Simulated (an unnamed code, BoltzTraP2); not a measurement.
# Strain and the band edges of CsCuI2 (invented, CuAu-ordered zincblende type)

Wanted: volume and shear deformation potentials of CsCuI2 (invented, CuAu-ordered zincblende type), with elastic constants from the same runs. The cell was relaxed beforehand at this level; its volume lies 12.7 % under that of the starting entry.

Program: the unnamed code. Level of theory: DFT PBE, scalar-relativistic, plane waves, PAW. Results are calculated unless marked as measured.

## 1. Set-up

It takes space group P-4m2 (No. 115, tetragonal). Conventional cell: a = 4.761 Å, b = 4.761 Å, c = 8.217 Å, α = 90.00°, β = 90.00°, γ = 90.00°. Nearest to Cs lie 4 I at 3.68 Å. Nearest to Cu lie 4 I at 2.71 Å. Nearest to I lie 2 Cu at 2.71 Å and 2 Cs at 3.68 Å. Farther neighbours and most contacts between anions are not listed.

## 2. Tighter thresholds

The runs that follow take small differences, which need a base closer to rest than an ordinary relaxation gives.

Input file input.yaml:

```yaml
crystal:
  lattice:
    - [4.7607625705, 0.0, 0.0]
    - [0.0, 4.7607625705, 0.0]
    - [0.0, 0.0, 8.2171001947]
  atoms:
    - { symbol: Cs, position: [0.0, 0.0, 0.0] }
    - { symbol: Cu, position: [0.5, 0.5, 0.5] }
    - { symbol: I, position: [0.0, 0.5, 0.3422902256] }
    - { symbol: I, position: [0.5, 0.0, 0.6577097744] }
kpoints:
  mp_grid: { grid: [6, 6, 4] }
hamiltonian:
  xc: pbe
scf:
  occupations: { method: fixed }
output:
  forces: true
  stress: true
  eigenvalues: true
relax:
  adjacent_minimum: "off"
  f_tol: 0.001
  max_steps: 60
  cell: { stress_tol: 0.01 }
```

The run is started by

```sh
$ dft run input.yaml --threads 2 --pin off --max-ram 5120MiB --backend cpu --events-out ev --progress --plain --runs-dir out
```

Numbers of over 12 decimals in the logs are rounded to 6 here.

Output:

```text
Engine: dft, x86_64-unknown-linux-gnu
Pseudopotentials: kind: paw
Pseudopotential: Cs, paw, valence charge 9, recommended cutoff 420 eV (normal), Cs.paw
Pseudopotential: Cu, paw, valence charge 19, recommended cutoff 420 eV (normal), Cu.paw
Pseudopotential: I, paw, valence charge 17, recommended cutoff 420 eV (normal), I.paw
Functional definition: PBE
  parameter kappa = 0.804
[...]
F+E_penalty+E_count = -27324.56797153 eV   max|allowed force component| = 2.136e-4 eV/Å   (the final SCF, on the basis selected at the relaxed cell)
  cell:  # Å, volume = 186.1853 Å³
    - [4.760690, 0.0, 0.0]
    - [0.0, 4.760690, 0.0]
    - [0.0, 0.0, 8.214961]
  atoms:
    - { symbol: Cs, position: [0, 0.0, 0.0] }
    - { symbol: Cu, position: [0.5, 0.5, 0.500000] }
    - { symbol: I, position: [0, 0.5, 0.342424] }
    - { symbol: I, position: [0.5, 0.0, 0.657576] }
[key lines of the parts left out:]
SCF converged after 7 iterations
Free energy (F): -27324.567972 eV
Fermi energy:    4.285388 eV
P = ⅓ Tr σ = -0.0012 GPa (-0.012 kbar)
```

Wall time 43 s (2 threads of Intel Xeon Platinum 8259CL at 2.50GHz (Skylake/Cascade Lake), shared host); peak memory 0.6 GiB.

Little changed from the start: no atom moved by 0.005 Å and no cell edge by 0.1 %.

Numbers from this step:

| Quantity | Value |
| --- | --- |
| free energy | -27324.5680 eV |
| pressure | -0.001169 GPa |
| energy per atom | -6831.1420 eV |
| volume per atom | 46.55 Å³ |
| VBM k | 0.1667, 0.1667, 0 |
| CBM k | 0, 0, 0 |
| gap on the ground-state mesh | 1.312 eV |
| direct gap on the ground-state mesh | 1.364 eV |

## 3. Effective masses

Central differences along 13 directions give the curvature at each extremum. Two step lengths are used, which the caption names.

Input file input.yaml:

```yaml
crystal:
  lattice:
    - [4.7606899154, 0.0, 0.0]
    - [0.0, 4.7606899154, 0.0]
    - [0.0, 0.0, 8.2149608514]
  atoms:
    - { symbol: Cs, position: [0.0, 0.0, 0.0] }
    - { symbol: Cu, position: [0.5, 0.5, 0.5] }
    - { symbol: I, position: [0.0, 0.5, 0.3424236186] }
    - { symbol: I, position: [0.5, 0.0, 0.6575763814] }
kpoints:
  mp_grid: { grid: [6, 6, 4] }
hamiltonian:
  xc: pbe
scf:
  occupations: { method: gaussian, width: 0.01 }
  n_extra_bands: 10
output:
  eigenvalues: true
  eigenstates:
    kpoints:
      - [0.0, 0.0, 0.0]
      - [0.006061499, 0.0, 0.0]
      - [0.0, 0.006061499, 0.0]
      - [0.0, 0.0, 0.010459613]
      - [0.004286127, 0.004286127, 0.0]
      - [0.004286127, -0.004286127, 0.0]
      - [0.004286127, 0.0, 0.007396063]
      - [0.004286127, 0.0, -0.007396063]
      [... 151 more points cut here ...]
checkpoint:
  read: start.run
  write: ck
  compress: false
  write_wavefunctions: false
  write_every: 100000
```

Output:

```text
Warning: checkpoint.read: basis.xc_grid differs: saved 2, current 1 (points along each axis for each point of the dense box; where the key is left out runs that use forces, runs that use the stress, dielectric runs by a finite field, finite-displacement phonons, runs of phonons.displacement_patterns under a GGA or a meta-GGA, phonons by method: dfpt, dielectric runs by the response, runs on support functions, runs on [...]
[...]
--- Band table (eV; the first three rows and the last of 30) ---
  k-point 0: bands = [... 27 lower, 3.4452, 4.2302, 4.2302, 4.2335, 5.5980, 7.0461, 7.7568, 8.3097, ... 6 higher]
  k-point 1: bands = [... 27 lower, 3.4450, 4.1452, 4.2538, 4.2538, 5.9362, 7.2222, 7.4218, 8.4080, ... 6 higher]
  k-point 2: bands = [... 27 lower, 3.4447, 4.0789, 4.2777, 4.2777, 6.5818, 6.7077, 7.8296, 7.8461, ... 6 higher]
  k-point 29: bands = [... 27 lower, 3.3271, 3.3271, 3.6817, 3.7870, 7.2928, 7.9108, 7.9108, 8.7345, ... 6 higher]
[key lines of the parts left out:]
SCF converged after 3 iterations
Free energy (F): -27324.568005 eV
Fermi energy:    4.941748 eV
```

Run time: 49 s. Hardware: 2 threads; peak memory 0.9 GiB.

Numbers from this step:

```yaml
gap: 1.278 eV
gap_on_the_ground_state_mesh: 1.313 eV
least_direct_gap_at_the_extrema: 1.365 eV
```

Principal masses from central differences at 0.008 and 0.03 1/Å; none where several bands meet, where no mass tensor could be fitted or where the gap at the point is too small for a parabola. Band extrema:

```csv
band,point,k1,k2,k3,valleys in the zone,degeneracy,E - E_VBM (eV),direct gap there (eV),m1 (m_e),m2 (m_e),m3 (m_e),DOS mass of one valley (m_e),conductivity mass (m_e),non-parabolicity (1/eV)
conduction,Γ,0,0,0,1,1,1.278,1.365,0.286,0.286,0.357,0.308,0.306,-
valence,Γ-M 0.21,0.1032,0.1032,0,4,1,0,1.705,1.52,1.85,2.87,2,1.94,-
valence,Z,0,0,-0.5,1,2,-0.0423,2.304,-,-,-,-,-,-
```

The refined gap is 1.278 eV, 34 meV under the value on the ground-state mesh, which misses an extremum. Spin–orbit coupling is left out, and with these heavy atoms it can move the edges and change the masses.

## 4. Strained cell: uniform, +0.5 %

Uniform scaling of the cell gives the volume potentials and the stiffness against it.

The cell differs from the one that the last finished run ended in (a 4.761 → 4.784 Å, b 4.761 → 4.784 Å, c 8.215 → 8.256 Å).

Input file input.yaml:

```yaml
crystal:
  lattice:
    - [4.784493365, 0.0, 0.0]
    - [0.0, 4.784493365, 0.0]
    - [0.0, 0.0, 8.2560356557]
  atoms:
    - { symbol: Cs, position: [0.0, 0.0, 0.0] }
    - { symbol: Cu, position: [0.5, 0.5, 0.5] }
    - { symbol: I, position: [0.0, 0.5, 0.3424236186] }
    - { symbol: I, position: [0.5, 0.0, 0.6575763814] }
kpoints:
  mp_grid: { grid: [6, 6, 4] }
hamiltonian:
  xc: pbe
scf:
  occupations: { method: gaussian, width: 0.01 }
  n_extra_bands: 7
output:
  forces: true
  stress: true
  eigenvalues: true
  eigenstates:
    kpoints:
      - [0.0, 0.0, 0.0]
      - [-0.103234302, -0.103234302, 0.0]
      - [-0.103234302, 0.103234302, 0.0]
  write_potential: true
  volumetric_format: npy
relax:
  adjacent_minimum: "off"
  f_tol: 0.002
  max_steps: 30
```

Output:

```text
[...]
k-point 29: bands = [... 27 lower, 3.2289, 3.2289, 3.5824, 3.6762, 7.1635, 7.7890, 7.7890, 8.5856, ... 3 higher]
--- Relaxed structure (3 steps of the walk, 3 accepted, 0 SCFs on fresh bases) ---
  F+E_penalty+E_count = -27324.56597473 eV   max|allowed force component| = 1.826e-5 eV/Å
  atoms:
    - { symbol: Cs, position: [0, 0.0, 0.0] }
    - { symbol: Cu, position: [0.5, 0.5, 0.5] }
    - { symbol: I, position: [0, 0.5, 0.342957] }
    - { symbol: I, position: [0.5, 0.0, 0.657043] }
[key lines of the parts left out:]
SCF converged after 5 iterations
Free energy (F): -27324.565975 eV
Fermi energy:    4.808438 eV
P = ⅓ Tr σ = -0.2238 GPa (-2.238 kbar)
```

Run time: 38 s. Hardware: 2 threads; peak memory 0.61 GiB.

Hardly anything moved in the relaxation; the energy changed by under 0.2 meV an atom.

From the run's Fermi level; bands 1 to 31 are filled. Levels at the listed points:

```csv
k1,k2,k3,band 29 (eV),band 30 (eV),band 31 (eV),band 32 (eV),band 33 (eV),band 34 (eV)
0,0,0,-0.7019,-0.7019,-0.7006,0.6453,2.126,2.776
-0.1032,-0.1032,0,-0.9079,-0.8361,-0.6133,1.067,2.385,2.874
-0.1032,0.1032,0,-0.9079,-0.8361,-0.6133,1.067,2.385,2.874
```

The pressure is -0.22 GPa.

## 5. Strained cell: uniform, -0.5 %

The same strain reversed: the difference of the two runs gives the linear term.

The cell differs from the one that the last finished run ended in (a 4.784 → 4.737 Å, b 4.784 → 4.737 Å, c 8.256 → 8.174 Å).

input.yaml: that of step 4 with these lines changed.

```diff
@@ -2,5 +2,5 @@
   lattice:
-    - [4.784493365, 0.0, 0.0]
-    - [0.0, 4.784493365, 0.0]
-    - [0.0, 0.0, 8.2560356557]
+    - [4.7368864659, 0.0, 0.0]
+    - [0.0, 4.7368864659, 0.0]
+    - [0.0, 0.0, 8.1738860472]
   atoms:
```

Output:

```text
[...]
Crystal: 4 atoms, lattice volume = 183.406 Å³
Basis set: ecut = 420 eV, 3611 PW (Γ), exchange–correlation on 64×64×120 points (8 copies of the dense FFT grid, shifted against one another)
Bands: 38, of which v1, the nominal top of the filled ones, is band 31 counted from 1 (30 counted from 0)
Symmetry: 8 space group operations
[...]
k-point 29: bands = [... 27 lower, 3.4268, 3.4268, 3.7827, 3.9001, 7.4241, 8.0348, 8.0348, 8.8861, ... 3 higher]
--- Relaxed structure (2 steps of the walk, 2 accepted, 0 SCFs on fresh bases) ---
  F+E_penalty+E_count = -27324.56594300 eV   max|allowed force component| = 8.986e-4 eV/Å
  atoms:
    - { symbol: Cs, position: [0, 0.0, 0.0] }
    - { symbol: Cu, position: [0.5, 0.5, 0.5] }
    - { symbol: I, position: [0, 0.5, 0.341907] }
    - { symbol: I, position: [0.5, 0.0, 0.658093] }
[key lines of the parts left out:]
SCF converged after 6 iterations
Free energy (F): -27324.565943 eV
Fermi energy:    5.077659 eV
P = ⅓ Tr σ = 0.2402 GPa (2.402 kbar)
```

Elapsed: 29 s, on 2 threads; peak memory 0.6 GiB; 56 s of CPU time.

No atom moved by 0.005 Å in the relaxation.

From the run's Fermi level; bands 1 to 31 are filled. Levels at the listed points:

```csv
k1,k2,k3,band 29 (eV),band 30 (eV),band 31 (eV),band 32 (eV),band 33 (eV),band 34 (eV)
0,0,0,-0.7213,-0.7213,-0.7157,0.6671,2.082,2.855
-0.1032,-0.1032,0,-0.9347,-0.8605,-0.6301,1.099,2.357,2.953
-0.1032,0.1032,0,-0.9347,-0.8605,-0.6301,1.099,2.357,2.953
```

The pressure is 0.24 GPa.

## 6. Strained cell: along x, +0.5 %

A stretch along x gives the potentials and stresses for that axis.

The cell differs from the one that the last finished run ended in (a 4.737 → 4.784 Å, b 4.737 → 4.761 Å, c 8.174 → 8.215 Å).

input.yaml: that of step 5 with these lines changed.

```diff
@@ -2,5 +2,5 @@
   lattice:
-    - [4.7368864659, 0.0, 0.0]
-    - [0.0, 4.7368864659, 0.0]
-    - [0.0, 0.0, 8.1738860472]
+    - [4.784493365, 0.0, 0.0]
+    - [0.0, 4.7606899154, 0.0]
+    - [0.0, 0.0, 8.2149608514]
   atoms:
```

Output:

```text
[...]
Crystal: 4 atoms, lattice volume = 187.116 Å³
Basis set: ecut = 420 eV, 3635 PW (Γ), exchange–correlation on 64×64×120 points (8 copies of the dense FFT grid, shifted against one another)
Bands: 38, of which v1, the nominal top of the filled ones, is band 31 counted from 1 (30 counted from 0)
Symmetry: 4 space group operations
[...]
k-point 47: bands = [... 27 lower, 3.2898, 3.2900, 3.6479, 3.7470, 7.2593, 7.8657, 7.8798, 8.6942, ... 3 higher]
--- Relaxed structure (4 steps of the walk, 4 accepted, 0 SCFs on fresh bases) ---
  F+E_penalty+E_count = -27324.56767631 eV   max|allowed force component| = 7.748e-4 eV/Å
  atoms:
    - { symbol: Cs, position: [0, 0, -0.000301446] }
    - { symbol: Cu, position: [0.5, 0.500000, 0.499897] }
    - { symbol: I, position: [0, 0.500000, 0.342957] }
    - { symbol: I, position: [0.5, 0, 0.657447] }
[key lines of the parts left out:]
SCF converged after 5 iterations
Free energy (F): -27324.567676 eV
Fermi energy:    4.896760 eV
P = ⅓ Tr σ = -0.0676 GPa (-0.676 kbar)
```

It took 76 s on 2 threads; peak memory 0.69 GiB.

No atom moved by 0.005 Å in the relaxation.

From the run's Fermi level; bands 1 to 31 are filled. Levels at the listed points:

```csv
k1,k2,k3,band 29 (eV),band 30 (eV),band 31 (eV),band 32 (eV),band 33 (eV),band 34 (eV)
0,0,0,-0.7176,-0.7088,-0.7082,0.6528,2.111,2.804
-0.1032,-0.1032,0,-0.9218,-0.8485,-0.6205,1.078,2.374,2.901
-0.1032,0.1032,0,-0.9218,-0.8485,-0.6205,1.078,2.374,2.901
```

## 7. Strained cell: along x, -0.5 %

The same strain reversed: the difference of the two runs gives the linear term.

The cell differs from the one that the last finished run ended in (a 4.784 → 4.737 Å).

input.yaml: that of step 6 with these lines changed.

```diff
@@ -2,3 +2,3 @@
   lattice:
-    - [4.784493365, 0.0, 0.0]
+    - [4.7368864659, 0.0, 0.0]
     - [0.0, 4.7606899154, 0.0]
```

Output:

```text
[...]
Crystal: 4 atoms, lattice volume = 185.254 Å³
Basis set: ecut = 420 eV, 3615 PW (Γ), exchange–correlation on 64×64×120 points (8 copies of the dense FFT grid, shifted against one another)
Bands: 38, of which v1, the nominal top of the filled ones, is band 31 counted from 1 (30 counted from 0)
Symmetry: 4 space group operations
[...]
k-point 47: bands = [... 27 lower, 3.3643, 3.3651, 3.7158, 3.8273, 7.3262, 7.9422, 7.9558, 8.7744, ... 3 higher]
--- Relaxed structure (4 steps of the walk, 4 accepted, 0 SCFs on fresh bases) ---
  F+E_penalty+E_count = -27324.56766504 eV   max|allowed force component| = 6.657e-4 eV/Å
  atoms:
    - { symbol: Cs, position: [0, 0, 0.00029792] }
    - { symbol: Cu, position: [0.5, 0.500000, 0.500147] }
    - { symbol: I, position: [0, 0.500000, 0.341855] }
    - { symbol: I, position: [0.5, 0, 0.657700] }
[key lines of the parts left out:]
SCF converged after 5 iterations
Free energy (F): -27324.567665 eV
Fermi energy:    4.988177 eV
P = ⅓ Tr σ = 0.0672 GPa (0.672 kbar)
```

Elapsed: 68 s, on 2 threads; peak memory 0.67 GiB; 2.2 min of CPU time.

Hardly anything moved in the relaxation; the energy changed by under 0.2 meV an atom.

From the run's Fermi level; bands 1 to 31 are filled. Levels at the listed points:

```csv
k1,k2,k3,band 29 (eV),band 30 (eV),band 31 (eV),band 32 (eV),band 33 (eV),band 34 (eV)
0,0,0,-0.7163,-0.709,-0.7065,0.6583,2.096,2.826
-0.1032,-0.1032,0,-0.9221,-0.8487,-0.6245,1.087,2.366,2.925
-0.1032,0.1032,0,-0.9221,-0.8487,-0.6245,1.087,2.366,2.925
```

(Part 1 of 2 ends here.)

[Launcher and loader lines and one remark on files are left out of these logs.]

[Logs are printed without paths, hosts, clocks, repeated set-up lines and the standing remarks that a program may print on its own settings, such as how far it seeks lower states.]

[Hosts, paths, dates, database ids (printed as entryN), source tags and the programs' standing remarks are cut or masked in the printed files.]
